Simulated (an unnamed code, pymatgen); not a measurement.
**Simulating diffraction from NiAg₂S₂**

Wanted: positions, intensities and indices of the lines of NiAg2S2. A made-up structure: cell and coordinates come from a PBE relaxation of a made-up starting structure.

Library: pymatgen 2026.9.24; kinematic powder X-ray diffraction, neutral independent atoms without anomalous dispersion, Lorentz-polarisation factor of an unpolarised beam without monochromator. For the neutron runs: kinematic powder neutron diffraction, constant wavelength, bound coherent scattering lengths of natural elements, Lorentz factor 1/(sin² θ cos θ), nuclear scattering alone.

## Run 1: Mo Kα (mean) X-rays, λ = 0.71073 Å

Contents of POSCAR:

```
sample
1.0
    3.2397662600     0.0000000000     0.0000000000
    0.0000000000     6.6941991500     0.0000000000
    0.0000000000     0.0000000000     7.9124454500
Ag Ni S
4 2 4
Direct
0.00000000 0.50000000 0.80051000
0.00000000 0.50000000 0.19949000
0.50000000 0.00000000 0.30051000
0.50000000 0.00000000 0.69949000
0.00000000 0.00000000 0.00000000
0.50000000 0.50000000 0.50000000
0.50000000 0.77026000 0.00000000
0.50000000 0.22974000 0.00000000
0.00000000 0.27026000 0.50000000
0.00000000 0.72974000 0.50000000
```

File run.py:

```python
from pymatgen.analysis.diffraction.xrd import XRDCalculator
from pymatgen.core import Structure

s = Structure.from_file("POSCAR")
print(s.composition.formula, "|", len(s), "sites | density %.3f g/cm^3" % s.density)
calc = XRDCalculator(wavelength="MoKa", debye_waller_factors={"Ag": 1.03, "Ni": 1.27, "S": 1.16})
pat = calc.get_pattern(s, two_theta_range=(2, 30))
print("2theta      d       I   hkl x multiplicity")
for tt, d, i, hkls in zip(pat.x, pat.d_hkls, pat.y, pat.hkls):
    if i >= 1:
        print("%7.3f %7.4f %7.2f  " % (tt, d, i) + " ".join("(" + " ".join(map(str, h["hkl"])) + ")x%d" % h["multiplicity"] for h in hkls))
```

```console
$ python run.py
```

```text
Ni2 Ag4 S4 | 10 sites | density 6.552 g/cm^3
2theta      d       I   hkl x multiplicity
 10.307  3.9562    3.62  (0 0 2)x2
 12.189  3.3471   58.44  (0 2 0)x2
 13.614  2.9982    8.08  (1 0 1)x4
 13.999  2.9162   46.26  (1 1 0)x4
 15.988  2.5553   36.57  (0 2 2)x4
 16.653  2.4539   66.17  (0 1 3)x4
 17.415  2.3474  100.00  (1 1 2)x8
 18.312  2.2332   59.04  (1 2 1)x8
 20.011  2.0454   19.34  (1 0 3)x4
 20.699  1.9781    9.84  (0 0 4)x2
 22.300  1.8377    7.82  (1 3 0)x4
 23.496  1.7453    2.44  (1 2 3)x8
 24.081  1.7035   15.94  (0 3 3)x4
 24.090  1.7029    1.57  (0 2 4)x4
 24.519  1.6735   17.58  (0 4 0)x2
 24.622  1.6667   42.32  (1 3 2)x8
 25.345  1.6199   16.38  (2 0 0)x2
 26.682  1.5400    5.29  (0 1 5)x4
 28.149  1.4613    2.28  (1 4 1)x8
 28.212  1.4581    9.44  (2 2 0)x4
 28.945  1.4219    8.43  (1 0 5)x4
```

Time and hardware: 1.3 s on 4 threads of Arm Neoverse V2, on a shared host, peak memory 0.16 GiB.

21 lines are printed; the strongest is 112 at 17.41° (d = 2.347 Å).

## Run 2: neutrons of λ = 1 Å

File sample.cif:

```cif
data_sample
_cell_length_a 3.23977
_cell_length_b 6.69420
_cell_length_c 7.91245
_cell_angle_alpha 90.0000
_cell_angle_beta 90.0000
_cell_angle_gamma 90.0000
_space_group_name_H-M_alt 'Immm'
_space_group_IT_number 71
loop_
_space_group_symop_operation_xyz
  'x,y,z'
  '-x,-y,-z'
  '-x,-y,z'
  'x,y,-z'
  'x,-y,-z'
  '-x,y,z'
  '-x,y,-z'
  'x,-y,z'
  'x+1/2,y+1/2,z+1/2'
  '-x+1/2,-y+1/2,-z+1/2'
  '-x+1/2,-y+1/2,z+1/2'
  'x+1/2,y+1/2,-z+1/2'
  'x+1/2,-y+1/2,-z+1/2'
  '-x+1/2,y+1/2,z+1/2'
  '-x+1/2,y+1/2,-z+1/2'
  'x+1/2,-y+1/2,z+1/2'
loop_
_atom_site_label
_atom_site_type_symbol
_atom_site_fract_x
_atom_site_fract_y
_atom_site_fract_z
_atom_site_occupancy
  Ag1 Ag 0.000000 0.500000 0.80051 1
  Ni1 Ni 0.000000 0.000000 0.000000 1
  S1 S 0.500000 0.77026 0.000000 1
```

Contents of run.py:

```python
from pymatgen.analysis.diffraction.neutron import NDCalculator
from pymatgen.core import Structure

s = Structure.from_file("sample.cif")
print(s.composition.formula, "|", len(s), "sites | density %.3f g/cm^3" % s.density)
calc = NDCalculator(wavelength=1, debye_waller_factors={"Ag": 0.98, "Ni": 1.41, "S": 1.8})
pat = calc.get_pattern(s, two_theta_range=(0, 45))
print("two_theta,d_spacing,intensity,reflections")
for tt, d, i, hkls in zip(pat.x, pat.d_hkls, pat.y, pat.hkls):
    if i < 2:
        continue
    print(f"{tt:.3f},{d:.4f},{i:.2f}," + " ".join("(" + " ".join(map(str, h["hkl"])) + ")x%d" % h["multiplicity"] for h in hkls))
```

```console
$ python run.py
```

```text
Ni2 Ag4 S4 | 10 sites | density 6.552 g/cm^3
two_theta,d_spacing,intensity,reflections
11.229,5.1106,36.86,(0 1 1)x4
14.521,3.9562,8.23,(0 0 2)x2
17.182,3.3471,40.53,(0 2 0)x2
19.200,2.9982,16.09,(1 0 1)x4
22.568,2.5553,3.76,(0 2 2)x4
23.514,2.4539,64.13,(0 1 3)x4
24.597,2.3474,100.00,(1 1 2)x8
25.875,2.2332,91.07,(1 2 1)x8
26.926,2.1476,2.17,(0 3 1)x4
28.299,2.0454,2.62,(1 0 3)x4
29.283,1.9781,17.28,(0 0 4)x2
33.295,1.7453,4.34,(1 2 3)x8
34.136,1.7035,21.44,(0 3 3)x4
34.148,1.7029,4.77,(0 2 4)x4
34.767,1.6736,23.15,(0 4 0)x2
34.915,1.6667,60.48,(1 3 2)x8
35.568,1.6370,4.13,(1 1 4)x8
35.957,1.6199,22.53,(2 0 0)x2
37.786,1.5442,5.15,(2 1 1)x8
40.017,1.4613,7.86,(1 4 1)x8
40.109,1.4581,13.43,(2 2 0)x4
41.175,1.4219,12.41,(1 0 5)x4
43.413,1.3519,32.53,(2 1 3)x8
43.601,1.3464,5.26,(1 3 4)x8
44.515,1.3201,3.11,(0 5 1)x4
44.562,1.3187,6.64,(0 0 6)x2
44.922,1.3087,52.43,(1 2 5)x8
```

Time and hardware: 1.1 s on 4 threads of Arm Neoverse V2, with other jobs on the host, peak memory 0.16 GiB.

27 lines are printed; the strongest is 112 at 24.60° (d = 2.347 Å).

**Reading.** The cell of run 1 is orthorhombic, Immm. All indices obey h+k+l=2n, so the lattice is body-centred (I). The space group sets no further condition on zones or rows. Absences alone leave I222, I2_12_12_1, I2mm, Im2m, Imm2 and Immm; intensities must choose among them.

[Logs are printed without paths, hosts, clocks, repeated set-up lines and the standing remarks that a program may print on its own settings, such as how far it seeks lower states.]

[A formula made up here can match a known compound.]
